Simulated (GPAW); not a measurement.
# NaMgF3 (Pm-3m): the F K absorption edge

What does one-electron theory with a core hole give for the F K edge of NaMgF3 (Pm-3m)?

Program: GPAW 26.7.0. Level of theory: X-ray absorption from dipole matrix elements to empty bands, plane-wave PAW LDA. Results are calculated unless marked as measured.

### Step 1. Set-up

The structure is cubic, space group Pm-3m (No. 221). The conventional cell has a = 3.951 Å, b = 3.951 Å, c = 3.951 Å, α = 90.00°, β = 90.00°, γ = 90.00°. Nearest to Mg lie 6 F at 1.98 Å. Na has 12 F at 2.79 Å nearest. Nearest to F lie 2 Mg at 1.98 Å and 4 Na at 2.79 Å. Farther neighbours and most contacts between anions are not listed.

As a file:

```xyz
5
Lattice="3.9508 0.0000 0.0000 0.0000 3.9508 0.0000 0.0000 0.0000 3.9508" Properties=species:S:1:pos:R:3 pbc="T T T"
Mg    1.9754    1.9754    1.9754
Na    0.0000    0.0000    0.0000
F     0.0000    1.9754    1.9754
F     1.9754    0.0000    1.9754
F     1.9754    1.9754    0.0000
```

### Step 2. Ground state of the crystal

A plain self-consistent run shows whether there is a gap, which decides the set-up of the core-hole run.

scf.py

```python
import numpy as np
from ase import Atoms
from ase.parallel import parprint, paropen
from gpaw import GPAW, PW, FermiDirac, Mixer, MixerDif, setup_paths
from gpaw.test import gen
setup_paths.insert(0, '.')
gen('F', name='nch1s', xcname='LDA', corehole=(1, 0, 0), write_xml=True)
from gpaw.mpi import world
world.barrier()

atoms = Atoms('MgNaF3',
    cell=[[3.950839, 0, 0],
     [0, 3.950839, 0],
     [0, 0, 3.950839]],
    scaled_positions=[[0.5, 0.5, 0.5],
     [0, 0, 0],
     [0, 0.5, 0.5],
     [0.5, 0, 0.5],
     [0.5, 0.5, 0]],
    pbc=True)
atoms.calc = calc = GPAW(legacy_gpaw=True, mode=PW(500, force_complex_dtype=True), xc='LDA', setups={2: 'nch1s'},
    kpts={'size': (6, 6, 6), 'gamma': True}, occupations=FermiDirac(0.05),
    charge=0, mixer=Mixer(0.1, 5, 50), maxiter=150,
    convergence={'density': 0.0001, 'eigenstates': 1e-6}, txt='scf.txt')
energy = atoms.get_potential_energy() + calc.get_reference_energy()
ef = calc.get_fermi_level()
out = dict(energy=energy, fermi=ef, forces=atoms.get_forces().tolist())
parprint(f'all-electron energy {energy:.4f} eV, Fermi level {ef:.4f} eV')
ev = np.array([[calc.get_eigenvalues(k, s) for k in range(len(calc.get_ibz_k_points()))] for s in range(calc.get_number_of_spins())])
out['homo'], out['lumo'], out['counts'] = ev[ev < ef].max(), ev[ev > ef].min(), sorted(set((ev < ef).sum((0, 2)).tolist()))
out['filled'] = (ev[:, 0] < ef).sum(1).tolist()
import json
with paropen('out.json', 'w') as f:
    json.dump(out, f)
```

Command:

```
OMP_NUM_THREADS=1 mpirun -n 4 gpaw python scf.py
```

Numbers of over 12 decimals in the logs are rounded to 6 here.

Output:

```text
Input parameters:
  convergence: {density: 0.0001,
                eigenstates: 1e-06}
  kpts: {gamma: True,
         size: (6, 6, 6)}
  maxiter: 150
  mixer: {backend: pulay,
          beta: 0.1,
          method: separate,
          nmaxold: 5,
          weight: 50}
  mode: {ecut: 500.0,
         force_complex_dtype: True,
         name: pw}
  occupations: {fixmagmom: False,
                name: fermi-dirac,
                width: 0.05}
  setups: {2: nch1s}

Initialize ...

[... PAW data sets ...]

Reference energy: -17922.814934  # eV

Spin-paired calculation

[... convergence settings ...]
Symmetries present (total): 16
  [... symmetry matrices ...]

216 k-points: 6 x 6 x 6 Monkhorst-Pack grid + [1/12,1/12,1/12]
40 k-points in the irreducible part of the Brillouin zone
       k-points in crystal coordinates                weights
   0:     0.00000000    0.00000000    0.00000000          1/216
   1:     0.00000000    0.16666667    0.00000000          4/216
   2:     0.00000000    0.16666667    0.16666667          4/216
   3:     0.00000000    0.33333333    0.00000000          4/216
   4:     0.00000000    0.33333333    0.16666667          8/216
   5:     0.00000000    0.33333333    0.33333333          4/216
   6:     0.00000000    0.50000000    0.00000000          2/216
   7:     0.00000000    0.50000000    0.16666667          4/216
   8:     0.00000000    0.50000000    0.33333333          4/216
   9:     0.00000000    0.50000000    0.50000000          1/216
          ...
  39:     0.50000000    0.50000000    0.50000000          1/216

Wave functions: Plane wave expansion
  Cutoff energy: 500.000 eV
  Number of coefficients (min, max): 1542, 1596
  Pulay-stress correction: 0.000000 eV/Ang^3 (de/decut=0.000000)
  Using FFTW library
  Wavefunction extrapolation:
    Improved wavefunction reuse through dual PAW basis

Occupation numbers: Fermi-Dirac:
  width: 0.0500  # eV

Eigensolver
   Davidson(niter=2)

Densities:
  Coarse grid: 21*21*21 grid
  Fine grid: 42*42*42 grid
  Total Charge: 0.000000

Density mixing:
  Method: separate
  Backend: pulay
  Linear mixing parameter: 0.1
  old densities: 5
  Width of damping distribution: 1.1
  Damping of long wavelength oscillations: 50

[... Hamiltonian set-up ...]
Number of atoms: 5
Number of atomic orbitals: 27
Number of bands in calculation: 27
Number of valence electrons: 38
Bands to converge: occupied

... initialized

Initializing position-dependent things.

Density initialized from atomic densities
Creating initial wave functions:
  27 bands from LCAO basis set

Positions:
   0 Mg     1.975420    1.975420    1.975420    ( 0.0000,  0.0000,  0.0000)
   1 Na     0.000000    0.000000    0.000000    ( 0.0000,  0.0000,  0.0000)
   2 F      0.000000    1.975420    1.975420    ( 0.0000,  0.0000,  0.0000)
   3 F      1.975420    0.000000    1.975420    ( 0.0000,  0.0000,  0.0000)
   4 F      1.975420    1.975420    0.000000    ( 0.0000,  0.0000,  0.0000)

Unit cell:
           periodic     x           y           z      points  spacing
  1. axis:    yes    3.950839    0.000000    0.000000    21     0.1881
  2. axis:    yes    0.000000    3.950839    0.000000    21     0.1881
  3. axis:    yes    0.000000    0.000000    3.950839    21     0.1881

  Lengths:   3.950839   3.950839   3.950839
  Angles:   90.000000  90.000000  90.000000

Effective grid spacing dv^(1/3) = 0.1881

iter:   1   -27.508007
iter:   2   -26.841793   -1.25  -1.23
iter:   3   -26.084036   -1.06  -1.32
iter:   4   -26.047033   -2.17  -1.55
iter:   5   -26.032471   -2.61  -1.94
iter:   6   -26.034533c  -3.18  -2.86
iter:   7   -26.030818c  -3.56  -2.59
iter:   8   -26.030972c  -4.37  -3.53
iter:   9   -26.030791c  -4.59  -3.35
iter:  10   -26.030785c  -6.74c -4.04c

Converged after 10 iterations.

Dipole moment: (-0.000000, -0.000000, -0.000000) |e|*Ang

Energy contributions relative to reference atoms: (reference = -17922.814934)

Kinetic:        +19.705295
Potential:      -19.685087
External:        +0.000000
XC:             -26.574718
Entropy (-ST):   -0.000000
Local:           +0.523725
SIC:             +0.000000
--------------------------
Free energy:    -26.030785
Extrapolated:   -26.030785

Showing only first 2 kpts
 Kpt  Band  Eigenvalues  Occupancy
  0    17     -1.67635    2.00000
  0    18     -1.67631    2.00000
  0    19      4.38866    0.00000
  0    20     11.66969    0.00000

  1    17     -1.71446    2.00000
  1    18     -1.71442    2.00000
  1    19      4.85469    0.00000
  1    20     10.80801    0.00000

Fermi level: 0.32545

Gap: 5.615 eV
Transition (v -> c):
  (s=0, k=39, n=18, [0.50, 0.50, 0.50]) -> (s=0, k=0, n=19, [0.00, 0.00, 0.00])
Direct/indirect transitions are different
Direct gap: 6.065 eV
Transition at: (s=0, k=0, n=18, [0.00, 0.00, 0.00])

Forces in eV/Ang:
  0 Mg    0.00000    0.00000    0.00000
  1 Na   -0.00000    0.00000    0.00000
  2 F     0.00000    0.00000    0.00000
  3 F     0.00000    0.00000    0.00000
  4 F     0.00000    0.00000    0.00000
Scalar-relativistic atomic LDA calculation for F (Fluorine, Z=9)
Core hole in 1s state (1s occupation: 2.0)
300 radial gridpoints.
|------------------------------------------------|
|------------------------------------------------|
[... the atom generator's iteration count ...]

Energy contributions:
-------------------------
Kinetic:      +98.924702
XC:            -9.628727
Potential:   -188.480882
-------------------------
Total:        -99.184907

state      eigenvalue         ekin         rmax
-----------------------------------------------
1s^2.0 :   -24.213779    36.855229        0.115
2s^2.0 :    -1.089490     4.159703        0.767
2p^5.0 :    -0.415007     3.378968        0.703
-----------------------------------------------
(units: Bohr and Hartree)

Generating PAW setup
Kinetic energy of the core from tauc = 73.784289
Cutoffs:
rc(s)=1.200
rc(p)=1.200
rc(d)=1.200
rc(vbar)=1.080
rc(comp)=1.200
rc(nct)=1.200

Kinetic energy of the core states: 73.710458
Charge: 0.0
Core electrons: 2.0
Valence electrons: 7.0
Pseudo-core charge: 0.000387
Shape function alpha=6.944
Pseudo-electron charge 6.013308
state    eigenvalue         norm
--------------------------------
2s(2) :    -1.089490     1.062936
*s    :    -0.089490
2p(5) :    -0.415007     0.777410
*p    :     0.584993
*d    :     0.000000
--------------------------------

Diagonalizing with gridspacing h=0.050

state   all-electron     PAW
-------------------------------
2s:      -1.089490    -1.091166
2p:      -0.415007    -0.417133
*d:                    0.051257
*f:                    0.077758
-------------------------------
all-electron energy -17948.8457 eV, Fermi level 0.3254 eV
```

Wall time 7.7 s (4 MPI ranks of Intel Xeon Platinum 8488C (Sapphire Rapids), shared host); peak memory 0.19 GiB; 29 s of CPU time.

The mesh shows a gap of 5.62 eV, so the hole is first treated in a charged cell, without the excited electron.

### Step 3. Spectrum without a core hole, F atom 3

Without a hole the spectrum is the empty density of states of the right symmetry on the absorber, weighted by matrix elements. It needs only the small cell and serves as the baseline. The data set with a hole of occupation 0 only carries the core orbital.

The absorber has 2 Mg at 1.98 Å (linear, site symmetry 4/mmm).

xas.py

```python
import numpy as np
from ase import Atoms
from ase.parallel import parprint, paropen
from gpaw import GPAW, PW, FermiDirac, Mixer, MixerDif, setup_paths
from gpaw.test import gen
setup_paths.insert(0, '.')
gen('F', name='nch1s', xcname='LDA', corehole=(1, 0, 0), write_xml=True)
from gpaw.mpi import world
world.barrier()

atoms = Atoms('MgNaF3',
    cell=[[3.950839, 0, 0],
     [0, 3.950839, 0],
     [0, 0, 3.950839]],
    scaled_positions=[[0.5, 0.5, 0.5],
     [0, 0, 0],
     [0, 0.5, 0.5],
     [0.5, 0, 0.5],
     [0.5, 0.5, 0]],
    pbc=True)
atoms.calc = calc = GPAW(legacy_gpaw=True, mode=PW(500, force_complex_dtype=True), xc='LDA', setups={2: 'nch1s'},
    kpts={'size': (6, 6, 6), 'gamma': True}, occupations=FermiDirac(0.02),
    charge=0, mixer=Mixer(0.1, 5, 50), maxiter=150,
    convergence={'density': 0.0001, 'eigenstates': 1e-6}, txt='scf.txt')
energy = atoms.get_potential_energy() + calc.get_reference_energy()
ef = calc.get_fermi_level()
out = dict(energy=energy, fermi=ef, forces=atoms.get_forces().tolist())
parprint(f'all-electron energy {energy:.4f} eV, Fermi level {ef:.4f} eV')
ev = np.array([[calc.get_eigenvalues(k, s) for k in range(len(calc.get_ibz_k_points()))] for s in range(calc.get_number_of_spins())])
out['homo'], out['lumo'], out['counts'] = ev[ev < ef].max(), ev[ev > ef].min(), sorted(set((ev < ef).sum((0, 2)).tolist()))
out['filled'] = (ev[:, 0] < ef).sum(1).tolist()

from ase.units import Ha
from gpaw.xas import dipole_matrix_elements
nb = int(calc.get_number_of_electrons() / 2) + 40
top, nb = nb, nb + 8 + nb // 12
nscf = calc.fixed_density(kpts={'size': (6, 6, 6), 'gamma': True}, nbands=nb,
    convergence={'bands': top, 'eigenstates': 5e-3}, maxiter=60, txt='nscf.txt')
cell = atoms.cell.array
ops = [cell.T @ U.T @ np.linalg.inv(cell.T) for U in nscf.wfs.kd.symmetry.op_scc]
filled = [19]  # bands filled in the ground state, by spin
E = np.arange(-25, 34, 0.1)
fwhm = np.interp(E, [4, 25], [0.9, 3.5])
Y, X, zero, highest = 0, 0, 1e9, 1e9
for spin in range(nscf.get_number_of_spins()):
    wfs = nscf.wfs
    mine = wfs.bd.get_slice()  # this rank's bands
    A = dipole_matrix_elements(wfs.setups[2])
    eps = np.zeros((wfs.kd.nibzkpts, nb))
    d = np.zeros((3, A.shape[1], wfs.kd.nibzkpts, nb), complex)
    for kpt in wfs.kpt_u:
        if kpt.s == spin and 2 in kpt.P_ani:
            eps[kpt.k, mine] = kpt.eps_n * Ha
            d[:, :, kpt.k, mine] = (kpt.weight * wfs.nspins / 2) ** 0.5 * np.inner(A, kpt.P_ani[2])
    world.sum(eps)
    world.sum(d)
    T = np.einsum('amkn,bmkn->abkn', d, d.conj()).real
    T = sum(np.einsum('ai,ijkn,bj->abkn', R, T, R) for R in ops) / len(ops)
    empty = np.ones_like(eps, bool) & (np.arange(nb) >= filled[spin])
    zero, highest = min(zero, eps[empty].min()), min(highest, eps[:, top - 1].min())
    lines = [(eps, T, empty)] if spin == 0 else lines + [(eps, T, empty)]
for eps, T, empty in lines:
    f = np.einsum('aakn->akn', T).reshape(3, -1)
    x = eps.ravel() - zero
    w = np.interp(x, E, fwhm) / 2.35482
    g = np.exp(-0.5 * ((E[:, None] - x) / w) ** 2) / (w * (2 * np.pi) ** 0.5)
    Y = Y + (f * empty.ravel()) @ g.T
    X = X + (f * ~empty.ravel()) @ g.T
out.update(E=E.round(2).tolist(), xas=Y.tolist(), xes=X.tolist(), zero=zero, valid=highest - zero, nk=len(eps), nb=nb)
for i in range(0, len(E), 10):
    parprint(f'{E[i]:7.2f}', *(f'{v:10.3e}' for v in Y[:, i]))
import json
with paropen('out.json', 'w') as f:
    json.dump(out, f)
```

Command:

```
OMP_NUM_THREADS=1 mpirun -n 4 gpaw python xas.py
```

Output:

```text
Input parameters:
  convergence: {density: 0.0001,
                eigenstates: 1e-06}
  kpts: {gamma: True,
         size: (6, 6, 6)}
  maxiter: 150
  mixer: {backend: pulay,
          beta: 0.1,
          method: separate,
          nmaxold: 5,
          weight: 50}
  mode: {ecut: 500.0,
         force_complex_dtype: True,
         name: pw}
  occupations: {fixmagmom: False,
                name: fermi-dirac,
[...]
*p    :     0.584993
*d    :     0.000000
--------------------------------

Diagonalizing with gridspacing h=0.050

state   all-electron     PAW
-------------------------------
2s:      -1.089490    -1.091166
2p:      -0.415007    -0.417133
*d:                    0.051257
*f:                    0.077758
-------------------------------
all-electron energy -17948.8457 eV, Fermi level 0.3254 eV
[...]
32.00  2.867e-05  6.366e-05  6.366e-05
  33.00  2.713e-05  7.527e-05  7.527e-05
[key lines of the parts left out:]
Converged after 10 iterations.
Dipole moment: (-0.000000, -0.000000, -0.000000) |e|*Ang
Free energy:    -26.030785
Fermi level: 0.32545
```

Wall time 16 s (4 MPI ranks); peak memory 0.25 GiB; 61 s of CPU time.

The F K spectrum, F atom 3, no core hole (energy from the lowest empty level; intensity scaled to a mean of 1 over the first 20 eV):

| E (eV) | intensity |
| --- | --- |
| -2.00 | 0.00 |
| -1.25 | 0.00 |
| -0.50 | 0.00 |
| 0.25 | 0.02 |
| 1.00 | 0.10 |
| 1.75 | 0.28 |
| 2.50 | 0.41 |
| 3.25 | 0.75 |
| 4.00 | 0.82 |
| 4.75 | 0.82 |
| 5.50 | 1.10 |
| 6.25 | 1.11 |
| 7.00 | 1.38 |
| 7.75 | 1.84 |
| 8.50 | 1.98 |
| 9.25 | 2.02 |
| 10.00 | 2.25 |
| 10.75 | 2.34 |
| 11.50 | 1.59 |
| 12.25 | 0.83 |
| 13.00 | 0.53 |
| 13.75 | 0.40 |
| 14.50 | 0.37 |
| 15.25 | 0.47 |
| 16.00 | 0.64 |
| 16.75 | 0.81 |
| 17.50 | 0.94 |
| 18.25 | 1.01 |
| 19.00 | 1.01 |
| 19.75 | 0.92 |
| 20.50 | 0.80 |
| 21.25 | 0.70 |
| 22.00 | 0.65 |
| 22.75 | 0.65 |
| 23.50 | 0.69 |
| 24.25 | 0.74 |
| 25.00 | 0.76 |
| 25.75 | 0.76 |
| 26.50 | 0.75 |
| 27.25 | 0.73 |
| 28.00 | 0.73 |
| 28.75 | 0.74 |
| 29.50 | 0.78 |
| 30.25 | 0.86 |
| 31.00 | 0.96 |
| 31.75 | 1.08 |

Main maxima below 24 eV (height): 3.8 eV (0.84), 10.5 eV (2.40) and 18.6 eV (1.03). A K edge sees empty p states on the absorber.

The same matrix elements for filled bands give the F K emission of F atom 3 (ground-state approximation; energy from the lowest empty level, largest value 1):

| E (eV) | emission |
| --- | --- |
| -24.00 | 0.00 |
| -23.25 | 0.00 |
| -22.50 | 0.00 |
| -21.75 | 0.00 |
| -21.00 | 0.00 |
| -20.25 | 0.00 |
| -19.50 | 0.00 |
| -18.75 | 0.00 |
| -18.00 | 0.00 |
| -17.25 | 0.00 |
| -16.50 | 0.00 |
| -15.75 | 0.00 |
| -15.00 | 0.00 |
| -14.25 | 0.00 |
| -13.50 | 0.00 |
| -12.75 | 0.00 |
| -12.00 | 0.00 |
| -11.25 | 0.00 |
| -10.50 | 0.00 |
| -9.75 | 0.03 |
| -9.00 | 0.15 |
| -8.25 | 0.38 |
| -7.50 | 0.70 |
| -6.75 | 0.84 |
| -6.00 | 0.90 |
| -5.25 | 0.14 |
| -4.50 | 0.00 |
| -3.75 | 0.00 |
| -3.00 | 0.00 |
| -2.25 | 0.00 |
| -1.50 | 0.00 |
| -0.75 | 0.00 |
| 0.00 | 0.00 |
| 0.75 | 0.00 |
| 1.50 | 0.00 |
| 2.25 | 0.00 |
| 3.00 | 0.00 |

Emission maxima: -6.2 eV (1.00).

### Step 4. Supercell without a hole, the energy reference

The photon energy needs a difference of total energies, so the cell and mesh of the coming hole run are first run without a hole.

Changes to scf.py since step 2:

```diff
@@ -10,14 +10,19 @@
 
-atoms = Atoms('MgNaF3',
-    cell=[[3.950839, 0, 0],
-     [0, 3.950839, 0],
-     [0, 0, 3.950839]],
-    scaled_positions=[[0.5, 0.5, 0.5],
+atoms = Atoms('Mg2Na2F6',
+    cell=[[3.950839, 0, 3.950839],
+     [0, 3.950839, 3.950839],
+     [-3.950839, 0, 3.950839]],
+    scaled_positions=[[0.25, 0.5, 0.75],
+     [0.75, 0.5, 0.25],
      [0, 0, 0],
+     [0.5, 0, 0.5],
+     [0, 0.5, 0],
+     [0.5, 0.5, 0.5],
+     [0.5, 0, 0],
+     [0, 0, 0.5],
      [0, 0.5, 0.5],
-     [0.5, 0, 0.5],
      [0.5, 0.5, 0]],
     pbc=True)
-atoms.calc = calc = GPAW(legacy_gpaw=True, mode=PW(500, force_complex_dtype=True), xc='LDA', setups={2: 'nch1s'},
-    kpts={'size': (6, 6, 6), 'gamma': True}, occupations=FermiDirac(0.05),
+atoms.calc = calc = GPAW(legacy_gpaw=True, mode=PW(500, force_complex_dtype=True), xc='LDA', setups={4: 'nch1s'},
+    kpts={'size': (5, 5, 5), 'gamma': True}, occupations=FermiDirac(0.02),
     charge=0, mixer=Mixer(0.1, 5, 50), maxiter=150,
```

Command:

```
OMP_NUM_THREADS=1 mpirun -n 4 gpaw python scf.py
```

Output:

```text
Input parameters:
  convergence: {density: 0.0001,
                eigenstates: 1e-06}
  kpts: {gamma: True,
         size: (5, 5, 5)}
  maxiter: 150
  mixer: {backend: pulay,
          beta: 0.1,
          method: separate,
          nmaxold: 5,
          weight: 50}
  mode: {ecut: 500.0,
         force_complex_dtype: True,
         name: pw}
  occupations: {fixmagmom: False,
                name: fermi-dirac,
[...]
--------------------------------
2s(2) :    -1.089490     1.062936
*s    :    -0.089490
2p(5) :    -0.415007     0.777410
*p    :     0.584993
*d    :     0.000000
--------------------------------

Diagonalizing with gridspacing h=0.050

state   all-electron     PAW
-------------------------------
2s:      -1.089490    -1.091166
2p:      -0.415007    -0.417133
*d:                    0.051257
*f:                    0.077758
-------------------------------
all-electron energy -35897.6891 eV, Fermi level 0.3256 eV
[key lines of the parts left out:]
Converged after 11 iterations.
Dipole moment: (-0.000000, -0.000000, -0.000000) |e|*Ang
Free energy:    -52.059229
Fermi level: 0.32559
```

Wall time 20 s (4 MPI ranks); peak memory 0.26 GiB.

Reference energy: -35897.689 eV with the cores included.

(Part 1 of 3 ends here.)

[Banner, clock and machine lines of the logs are left out without a mark of their own.]

[Logs are printed without paths, hosts, clocks, repeated set-up lines and the standing remarks that a program may print on its own settings, such as how far it seeks lower states.]

[Hosts, paths, dates, database ids (printed as entryN), source tags and the programs' standing remarks are cut or masked in the printed files.]

[Lists of maxima count a maximum above −3 eV only where it reaches 4 % of the highest in the window and stands out from its surroundings by 2 % of it (1.5 % where it reaches 55 %); shoulders and weaker maxima are passed over, and of the rest the first, up to two pre-edge ones and the few strongest are named.]
